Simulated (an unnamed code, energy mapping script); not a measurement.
# EuO in the rock-salt structure: exchange couplings from total energies (isotropic strain to volume × 0.97)

Aim: the exchange couplings of EuO in the rock-salt structure from the energies of a few collinear orders, and the ordering temperature that they give.

Method: PBEsol with U = 7.8 eV on Eu f; plane waves, collinear spin, no spin–orbit coupling, in the unnamed code.

## 1. Set-up

Symmetry: Fm-3m, No. 225, cubic system. The conventional cell has a = 5.133 Å, b = 5.133 Å, c = 5.133 Å, α = 90.00°, β = 90.00°, γ = 90.00°. Nearest to Eu lie 6 O at 2.57 Å. O has 6 Eu at 2.57 Å nearest. rocksalt prototype, lattice guessed from radii. Farther neighbours and most contacts between anions are not listed.

This cell was built for the study (rocksalt prototype, lattice guessed from radii), not taken from an experiment; the compound need not form in this structure.

The parent cell was relaxed beforehand in the unnamed code under PBE with U = 6.9 eV on Eu f, from parallel moments.

This cell differs from the relaxed one by: isotropic strain to volume × 0.97. Atoms follow the cell and are not relaxed.

The U corrects the self-interaction that lets semilocal functionals spread d and f electrons too far. Its value here is typed, not computed.

## 2. Order 1: parallel, cell A of 4 atoms

Each cell gets its own parallel run on the same mesh, so that most of the mesh error cancels in the differences.

Contents of input.yaml:

```yaml
crystal:
  lattice:
    - [0.0, -2.5663707318, -2.5663707318]
    - [0.0, 2.5663707318, -2.5663707318]
    - [5.1327414636, 0.0, 0.0]
  atoms:
    - { symbol: Eu, position: [0.5, 0.5, 0.5], spin: 7.0 }
    - { symbol: Eu, position: [0.0, 0.0, 0.0], spin: 7.0 }
    - { symbol: O, position: [0.5, 0.5, 0.0] }
    - { symbol: O, position: [0.0, 0.0, 0.5] }
magnetization:
  spin_polarized: true
kpoints:
  mp_grid: { grid: [7, 7, 5] }
hamiltonian:
  xc: pbesol
  hubbard: { sites: [{ species: Eu, l: f, u_eff: 7.8 }] }
scf:
  occupations: { method: fermi_dirac, width: 0.04 }
output:
  eigenvalues: true
```

Started as:

```bash
dft run input.yaml --threads 1 --pin off --max-ram 3072MiB --backend cpu --events-out ev --progress --plain --runs-dir out
```

Numbers of over 12 decimals in the logs are rounded to 6 here.

The log of the run:

```text
Eu: projections on atomic orbitals take those of the free atom [Kr 4d10] 4f7 5s2 5p6 5d0 6s2, of charge +0.00 (hamiltonian.pseudopotentials.projection_atoms); the dataset's partial waves leave at most 1.0e-3 of an orbital's norm unspanned inside its sphere
O: projections on atomic orbitals take those of the free atom [He] 2s2 2p4, of charge +0.00 (hamiltonian.pseudopotentials.projection_atoms); the dataset's partial waves leave at most 1.9e-8 of an orbital's norm unspanned inside its sphere
Engine: dft, aarch64-unknown-linux-gnu
Pseudopotentials: kind: paw
Pseudopotential: Eu, paw, valence charge 17, recommended cutoff 420 eV (normal), Eu.paw
Pseudopotential: O, paw, valence charge 6, recommended cutoff 420 eV (normal), O.paw
Functional definition: PBEsol
  exchange = pbesol_x
  correlation = pbesol_c
Crystal: 4 atoms, lattice volume = 67.611 Å³
Basis set: ecut = 420 eV, 1297 PW (Γ)
Bands: 39, of which v1, the nominal top of the filled ones, is band 23 counted from 1 (22 counted from 0)
Symmetry: 32 space group operations
Space group: Fm-3m (ITA 225), of the structure as read, at distance tolerance 4.1e-5 Å
Magnetic group: BNS 225.116 (UNI 1618), of the structure as read, at distance tolerance 4.1e-5 Å
k-points: 30 of 245
Non-local potential: Eu, projectors of the file, l = 0: 3, l = 1: 2, l = 2: 2, l = 3: 3
Non-local potential: O, projectors of the file, l = 0: 2, l = 1: 2, l = 2: 1
PAW form: soft (Blöchl's): semilocal exchange-correlation on the pseudo side does not see the compensation charge
PAW frozen core: Eu, regenerated for the run's functional, and the local potential with it (the file was generated under x = pbe(κ = 0.804, μ = 0.219515), c = pbe(β = 0.066725))
PAW frozen core: O, regenerated for the run's functional, and the local potential with it (the file was generated under x = pbe(κ = 0.804, μ = 0.219515), c = pbe(β = 0.066725))
PAW one-centre angular grid: Eu, 590 points (default); XC on 64 Gauss nodes
PAW one-centre angular grid: O, 110 points (default); XC on 64 Gauss nodes
Initial density: superposition of atomic densities (chi_scale 0.1, normalization cell)
Initial wavefunctions: pseudopotential atomic-orbital guess
Functional: x = pbesol(κ = 0.804, μ = 0.123457), c = pbesol(β = 0.046)
SCF iter   1: F=—  HF=-18453.933192 eV  |F-HF|=—  |Δ(HF+E_count)|=         —  Δρ=8.10e-2 (↑8.10e-2 ↓6.75e-2)  dr2=1.14e1  dr2_m=9.99e-1  M=14.000 μB ∫|m|=14.144 μB  β_m=0.30  ethr=3.10e-3  ⟨swp⟩=5.5  Hψ=9056  notcnv=0  defer=14
preconditioner: auto → Resta (q_TF=auto, 2.559 Å⁻¹)  ε∞=4.2  [insulator: Δε(μ)=0.258 eV  Ē_g=16.368 eV  σ=0.040 eV  W_gap=0.92  n_scr=20 (ndim 8)  ℏωp=29.3 eV  f_vac=0.000  D(μ)=0.04/eV (n_scr^D=0)  ε∞_Penn≈4.2]
spin=Collinear: Resta preconditioning applied to the charge; magnetization (m = ρ↑ − ρ↓) channel mixes plain (no charge-response kernel on spin).
SCF iter   2: F=—  HF=-18453.470108 eV  |F-HF|=—  |Δ(HF+E_count)|=   4.63e-1  Δρ=4.45e-2 (↑4.45e-2 ↓3.33e-2)  dr2=2.24e0  dr2_m=4.61e-1  M=14.000 μB ∫|m|=14.241 μB  β_m=0.41  ethr=3.10e-3  ⟨swp⟩=3.0  Hψ=5335  notcnv=0
SCF iter   3: F=—  HF=-18455.082614 eV  |F-HF|=—  |Δ(HF+E_count)|=    1.61e0  Δρ=2.35e-2 (↑2.35e-2 ↓1.48e-2)  dr2=4.93e-1  dr2_m=9.90e-2  M=14.000 μB ∫|m|=14.311 μB  β_m=0.69  ethr=3.10e-3  ⟨swp⟩=3.6  Hψ=6020  notcnv=0  defer=1
SCF iter   4: F=—  HF=-18455.797158 eV  |F-HF|=—  |Δ(HF+E_count)|=   7.15e-1  Δρ=2.70e-3 (↑2.70e-3 ↓2.63e-3)  dr2=1.26e-2  dr2_m=1.58e-3  M=14.000 μB ∫|m|=14.372 μB  β_m=0.68  ethr=1.07e-3  ⟨swp⟩=3.4  Hψ=5547  notcnv=0  defer=1
SCF iter   5: F=—  HF=-18455.843522 eV  |F-HF|=—  |Δ(HF+E_count)|=   4.64e-2  Δρ=4.38e-3 (↑4.38e-3 ↓1.63e-3)  dr2=1.20e-2  dr2_m=2.93e-3  M=14.000 μB ∫|m|=14.374 μB  β_m=0.71  ethr=2.74e-5  ⟨swp⟩=3.6  Hψ=5461  notcnv=0  defer=2
SCF iter   6: F=—  HF=-18455.852524 eV  |F-HF|=—  |Δ(HF+E_count)|=   9.00e-3  Δρ=1.32e-3 (↑1.32e-3 ↓8.44e-4)  dr2=1.72e-3  dr2_m=2.28e-4  M=14.000 μB ∫|m|=14.382 μB  β_m=0.86  ethr=2.61e-5  ⟨swp⟩=3.1  Hψ=4928  notcnv=0  defer=2
SCF iter   7: F=—  HF=-18455.858059 eV  |F-HF|=—  |Δ(HF+E_count)|=   5.54e-3  Δρ=5.89e-4 (↑5.89e-4 ↓3.32e-4)  dr2=2.79e-4  dr2_m=7.65e-5  M=14.000 μB ∫|m|=14.398 μB  β_m=0.93  ethr=3.73e-6  ⟨swp⟩=2.7  Hψ=4884  notcnv=0
SCF iter   8: F=—  HF=-18455.858303 eV  |F-HF|=—  |Δ(HF+E_count)|=   2.45e-4  Δρ=1.37e-4 (↑1.37e-4 ↓2.76e-5)  dr2=9.37e-6  dr2_m=3.66e-6  M=14.000 μB ∫|m|=14.405 μB  β_m=0.96  ethr=6.06e-7  ⟨swp⟩=2.3  Hψ=4424  notcnv=0
SCF iter   9: F=—  HF=-18451.083827 eV  |F-HF|=—  |Δ(HF+E_count)|=         —  Δρ=7.79e-2 (↑7.79e-2 ↓7.75e-3)  dr2=3.17e0  dr2_m=1.01e0  M=13.168 μB ∫|m|=13.417 μB  β_m=0.96  ethr=2.17e-10  ⟨swp⟩=3.1  Hψ=8517  notcnv=0
Mixer restart at iter 9: flushing history
[...]
SCF iter  14: F=—  HF=-18452.190237 eV  |F-HF|=—  |Δ(HF+E_count)|=   4.50e-1  Δρ=9.36e-3 (↑9.36e-3 ↓6.65e-4)  dr2=4.02e-2  dr2_m=1.47e-2  M=12.852 μB ∫|m|=13.064 μB  β_m=0.67  ethr=2.04e-8  ⟨swp⟩=5.0  Hψ=9658  notcnv=0  recentre
SCF iter  15: F=—  HF=-18452.340901 eV  |F-HF|=—  |Δ(HF+E_count)|=   1.51e-1  Δρ=4.34e-3 (↑4.34e-3 ↓4.40e-4)  dr2=7.89e-3  dr2_m=3.26e-3  M=12.898 μB ∫|m|=13.119 μB  β_m=0.84  ethr=2.04e-8  ⟨swp⟩=4.8  Hψ=9278  notcnv=0
SCF iter  16: F=—  HF=-18452.468593 eV  |F-HF|=—  |Δ(HF+E_count)|=   1.28e-1  Δρ=2.48e-4 (↑2.48e-4 ↓7.71e-5)  dr2=3.91e-5  dr2_m=1.17e-5  M=12.950 μB ∫|m|=13.181 μB  β_m=0.92  ethr=2.04e-8  ⟨swp⟩=4.7  Hψ=8936  notcnv=0
SCF iter  17: F=—  HF=-18452.594157 eV  |F-HF|=—  |Δ(HF+E_count)|=   1.26e-1  Δρ=5.18e-3 (↑5.18e-3 ↓5.88e-4)  dr2=1.43e-2  dr2_m=4.34e-3  M=13.019 μB ∫|m|=13.255 μB  β_m=0.89  ethr=2.04e-8  ⟨swp⟩=2.4  Hψ=4164  notcnv=0  recentre
Initial density: handed on by an earlier stage of this run
iter 1 solved again at ethr=2.46e-8 eV; its pass at ethr=2.17e-6 eV (dr2=1.13e-5 eV) is discarded
SCF iter   1: F=—  HF=-18455.858344 eV  |F-HF|=—  |Δ(HF+E_count)|=         —  Δρ=2.56e-4 (↑2.56e-4 ↓2.39e-5)  dr2=3.40e-5  dr2_m=1.12e-5  M=14.000 μB ∫|m|=14.405 μB  ethr=2.46e-8  ⟨swp⟩=2.8  Hψ=18061  notcnv=0
iteration 1: the SCF starts in the orbital order of the open f shells that the search before it chose, by its bands or by converging an SCF in each of two, with that order's moments; no other order was found more than 0.2 meV higher (one found slightly lower counts as degenerate)
preconditioner: auto → Resta (q_TF=auto, 2.559 Å⁻¹)  ε∞=4.5  [insulator: Δε(μ)=0.659 eV  Ē_g=15.712 eV  σ=0.040 eV  W_gap=1.00  n_scr=20 (ndim 8)  ℏωp=29.3 eV  f_vac=0.000  D(μ)=0.00/eV (n_scr^D=0)  ε∞_Penn≈4.5]
spin=Collinear: Resta preconditioning applied to the charge; magnetization (m = ρ↑ − ρ↓) channel mixes plain (no charge-response kernel on spin).
SCF iter   2: F=—  HF=-18455.858385 eV  |F-HF|=—  |Δ(HF+E_count)|=   4.15e-5  Δρ=2.92e-4 (↑2.92e-4 ↓1.78e-4)  dr2=9.40e-5  dr2_m=8.08e-6  M=14.000 μB ∫|m|=14.406 μB  β_m=0.30  ethr=2.46e-8  ⟨swp⟩=3.2  Hψ=5591  notcnv=0
SCF iter   3: F=—  HF=-18455.858352 eV  |F-HF|=—  |Δ(HF+E_count)|=   3.35e-5  Δρ=7.12e-5 (↑7.12e-5 ↓6.90e-5)  dr2=9.14e-6  dr2_m=5.90e-7  M=14.000 μB ∫|m|=14.407 μB  β_m=0.35  ethr=2.46e-8  ⟨swp⟩=2.0  Hψ=3858  notcnv=0
SCF iter   4: F=—  HF=-18455.858349 eV  |F-HF|=—  |Δ(HF+E_count)|=   2.62e-6  Δρ=2.58e-5 (↑2.00e-5 ↓2.58e-5)  dr2=3.49e-7  dr2_m=2.52e-7  M=14.000 μB ∫|m|=14.407 μB  β_m=0.67  ethr=1.99e-8  ⟨swp⟩=2.0  Hψ=3410  notcnv=0
SCF iter   5: F=-18455.858349 eV  HF=-18455.858349 eV  |F-HF|=5.46e-9  |Δ(HF+E_count)|=   1.78e-7  Δρ=8.65e-6 (↑8.65e-6 ↓8.54e-6)  dr2=3.51e-8  dr2_m=3.35e-8  M=14.000 μB ∫|m|=14.407 μB  ethr=2.17e-10  ⟨swp⟩=6.1  Hψ=8880  notcnv=0
SCF 1 converged in 5 iterations: F = -18455.858349 eV  dr2 = 3.51e-8
  greatest PAW one-centre occupation: 1.000 electrons in one spin orbital (limit 2), on the Eu atom at site 1 (counted from 0), in its partial waves of l = 0
SCF converged after 22 iterations (17 of them in the search for the orbital order of the open f shells)
Magnetization: 14.0000 μB (30.0000 up, 16.0000 down)
Absolute magnetization: 14.4072 μB (∫|ρ↑−ρ↓|, with the PAW one-centre terms)
Spin contamination: 0.0267 ħ² per cell (⟨S²⟩ above its minimum at these occupations)
Per-site moments (μB) at R_I (Å): [(6.759505, 1.058628), (6.759505, 1.058628), (-0.088032, 1.058628), (-0.088032, 1.058628)]
Free energy (F): -18455.858349 eV
Harris-Foulkes:  -18455.858349 eV  (|F-HF|=5.46e-9)
Internal energy: -18455.858347 eV  (E = F + TS)
E sigma→0 (E₀):  -18455.858348 eV
Entropy (-TS):   -0.000002 eV (-0.001 meV/atom)
Fermi energy:    12.504008 eV
--- Per-component energies (eV) ---
  E_band       = 95.243332
  E_kinetic    = 1053.828224
  E_local      = -3923.518277  (includes V_loc(G=0)·N_el)
  E_nonlocal   = 1061.472800
  E_hartree    = 1539.886670
  E_xc         = -499.088276
  E_vxc        = -593.845086  (∫ρ·V_xc dr)
  E_hubbard    = 0.458156  (on-site DFT+U / exact-exchange correction)
  E_vhub       = -53.507556  (the Hubbard potential's part of the band-sum identity)
  E_paw        = -12886.135621  (= ΣΔE_a)
  E_vpaw       = -528.970734  (= ΣTr[D̂ρ^β])
  E_aug_tail   = 0.004798  (compensation charges beyond the density's cutoff)
  E_ewald      = -4804.011059
  E_core_change = 1.244238  (= ΣΔE_core)
  E_smearing   = -0.000002  (= −TS)
  E_closure    = -0.000000  (closes the sum)
  Σ components = -18455.858349   (vs F -18455.858349, Δ=0.00e0)
--- Band table (eV; the first three rows and the last of 60) ---
  k-point 0 ↑: bands = [... 19 lower, 10.9507, 10.9507, 11.0241, 11.0825, 11.0825, 11.0829, 11.8825, 11.8825, ... 12 higher]
  k-point 1 ↑: bands = [... 19 lower, 10.9405, 10.9409, 10.9496, 11.0512, 11.0512, 11.0556, 11.7645, 11.8669, ... 12 higher]
  k-point 2 ↑: bands = [... 19 lower, 10.9376, 10.9376, 10.9821, 10.9821, 10.9876, 11.0754, 11.3344, 11.8583, ... 12 higher]
  k-point 29 ↓: bands = [... 19 lower, 17.6144, 19.5031, 19.5942, 21.6678, 21.8076, 22.2054, 22.2835, 22.6835, ... 12 higher]
Occupation matrices written to <dir>
```

Run time: 3.2 min. Hardware: 1 thread of Arm Neoverse V2, shared host; peak memory 0.45 GiB.

Spin moment in the sphere by atom:

| atom | spin moment in the sphere (μB) |
| --- | --- |
| Eu1 | 6.76 |
| Eu2 | 6.76 |
| O3 | -0.09 |
| O4 | -0.09 |

The run ends ferromagnetic.

## 3. Order 2: compensated +−, cell A of 4 atoms

This order reverses 8 of the 12 neighbours at 3.63 Å and 0 of the 6 neighbours at 5.13 Å, counted for an average magnetic atom.

Changes to input.yaml since step 2:

```diff
@@ -7,3 +7,3 @@
     - { symbol: Eu, position: [0.5, 0.5, 0.5], spin: 7.0 }
-    - { symbol: Eu, position: [0.0, 0.0, 0.0], spin: 7.0 }
+    - { symbol: Eu, position: [0.0, 0.0, 0.0], spin: -7.0 }
     - { symbol: O, position: [0.5, 0.5, 0.0] }
```

The log of the run:

```text
[...]
Crystal: 4 atoms, lattice volume = 67.611 Å³
Basis set: ecut = 420 eV, 1297 PW (Γ)
Bands: 39, of which v1, the nominal top of the filled ones, is band 23 counted from 1 (22 counted from 0)
Symmetry: 16 space group operations
[...]
k-points: 30 of 245
[...]
Starting magnetic order: antiferromagnet; a translation exchanges its spin sublattices: spin-degenerate at every k-point
[...]
SCF iter   1: F=—  HF=-18453.874550 eV  |F-HF|=—  |Δ(HF+E_count)|=         —  Δρ=7.48e-2 (↑7.44e-2 ↓7.48e-2)  dr2=1.14e1  dr2_m=9.99e-1  M=0.000 μB ∫|m|=13.744 μB  β_m=0.30  ethr=3.10e-3  ⟨swp⟩=5.5  Hψ=8605  notcnv=0  defer=29
[...]
spin=Collinear: Kerker preconditioning applied to the charge; magnetization (m = ρ↑ − ρ↓) channel mixes plain (no charge-response kernel on spin).
SCF iter   2: F=—  HF=-18453.652472 eV  |F-HF|=—  |Δ(HF+E_count)|=   2.22e-1  Δρ=4.30e-2 (↑4.30e-2 ↓4.28e-2)  dr2=3.29e0  dr2_m=4.65e-1  M=0.000 μB ∫|m|=13.848 μB  β_m=0.45  ethr=3.10e-3  ⟨swp⟩=3.1  Hψ=5196  notcnv=0
[...]
SCF iter   6: F=-18455.819450 eV  HF=-18455.819450 eV  |F-HF|=3.14e-9  |Δ(HF+E_count)|=   1.26e-8  Δρ=5.37e-6 (↑5.37e-6 ↓3.08e-6)  dr2=2.18e-8  dr2_m=5.65e-9  M=0.000 μB ∫|m|=14.058 μB  ethr=2.17e-10  ⟨swp⟩=5.4  Hψ=7682  notcnv=0
SCF 1 converged in 6 iterations: F = -18455.819450 eV  dr2 = 2.18e-8
[...]
SCF converged after 14 iterations (8 of them in the search for the orbital order of the open f shells)
Magnetization: 0.0000 μB (23.0000 up, 23.0000 down)
Absolute magnetization: 14.0600 μB (∫|ρ↑−ρ↓|, with the PAW one-centre terms)
[...]
Per-site moments (μB) at R_I (Å): [(6.747253, 1.058628), (-6.747251, 1.058628), (0.029667, 1.058628), (-0.029660, 1.058628)]
Free energy (F): -18455.819450 eV
[...]
Internal energy: -18455.819450 eV  (E = F + TS)
E sigma→0 (E₀):  -18455.819450 eV
Fermi energy:    12.597495 eV
[...]
--- Band table (eV; the first three rows and the last of 60) ---
  k-point 0 ↑: bands = [... 19 lower, 11.2597, 11.7086, 11.9668, 11.9668, 13.1692, 14.1153, 16.2413, 16.2413, ... 12 higher]
  k-point 1 ↑: bands = [... 19 lower, 11.1709, 11.4435, 11.9397, 11.9397, 13.3643, 14.6923, 15.9111, 16.7045, ... 12 higher]
  k-point 2 ↑: bands = [... 19 lower, 11.0200, 11.2431, 11.9055, 11.9055, 13.8485, 15.1054, 15.6387, 16.8086, ... 12 higher]
  k-point 29 ↓: bands = [... 19 lower, 11.0679, 11.1221, 11.1312, 11.2717, 15.3262, 15.4520, 17.3063, 17.3422, ... 12 higher]
Occupation matrices written to <dir>
```

The job ended after 33 s (1 thread; peak memory 0.45 GiB).

Spin moment in the sphere by atom:

```csv
atom,spin moment in the sphere (μB)
Eu1,6.75
Eu2,-6.75
O3,0.03
O4,-0.03
```

The run ends antiferromagnetic, 19.45 meV a magnetic atom above the parallel order of its cell.

## 4. Parallel start in cell B (4 atoms)

A new cell needs its own zero of energy.

This run holds the same structure in another cell (c 5.133 → 6.286 Å, α 90.0 → 73.2°, β 90.0 → 73.2°, γ 90.0 → 60.0°).

input.yaml, the sections that differ from step 3:

```yaml
crystal:
  lattice:
    - [0.0, -2.5663707318, -2.5663707318]
    - [-2.5663707318, 0.0, -2.5663707318]
    - [2.5663707318, 2.5663707318, -5.1327414636]
  atoms:
    - { symbol: Eu, position: [0.5, 0.5, 0.5], spin: 7.0 }
    - { symbol: Eu, position: [0.0, 0.0, 0.0], spin: 7.0 }
    - { symbol: O, position: [0.75, 0.75, 0.75] }
    - { symbol: O, position: [0.25, 0.25, 0.25] }
kpoints:
  mp_grid: { grid: [8, 8, 8] }
# magnetization, hamiltonian, scf, output: as in step 3
```

The log of the run:

```text
[...]
Crystal: 4 atoms, lattice volume = 67.611 Å³
Basis set: ecut = 420 eV, 1297 PW (Γ)
Bands: 39, of which v1, the nominal top of the filled ones, is band 23 counted from 1 (22 counted from 0)
Symmetry: 24 space group operations
[...]
k-points: 65 of 512
[...]
k-point 1 ↑: bands = [... 19 lower, 10.7968, 11.0683, 11.0683, 11.0714, 11.0714, 11.0823, 11.0917, 11.1045, ... 12 higher]
  k-point 2 ↑: bands = [... 19 lower, 10.8280, 11.0312, 11.0312, 11.0835, 11.0905, 11.1444, 11.1510, 11.1510, ... 12 higher]
  k-point 64 ↓: bands = [... 19 lower, 18.6008, 19.5975, 20.2697, 20.3428, 21.0854, 22.0325, 22.5608, 22.6668, ... 12 higher]
Occupation matrices written to <dir>
[key lines of the parts left out:]
SCF converged after 23 iterations (18 of them in the search for the orbital order of the open f shells)
Magnetization: 14.0000 μB (30.0000 up, 16.0000 down)
Free energy (F): -18455.858976 eV
Fermi energy:    12.489174 eV
```

Run time: 6.7 min. Hardware: 1 thread; peak memory 0.61 GiB.

The run ends ferromagnetic. For each magnetic atom its energy differs from the parallel run of the first cell by -0.31 meV, an error that one common reference would have brought in.

(Continued in part 2 of 2.)

[Logs and program files are shortened in this print: banners, set-up blocks, solver, clock and traceback lines can be left out without a mark of their own.]

[Logs are printed without paths, hosts, clocks, repeated set-up lines and the standing remarks that a program may print on its own settings, such as how far it seeks lower states.]

[Hosts, paths, dates, database ids (printed as entryN), source tags and the programs' standing remarks are cut or masked in the printed files.]

[Where a cell is said to come from a database of computed structures, the database is the Materials Project.]
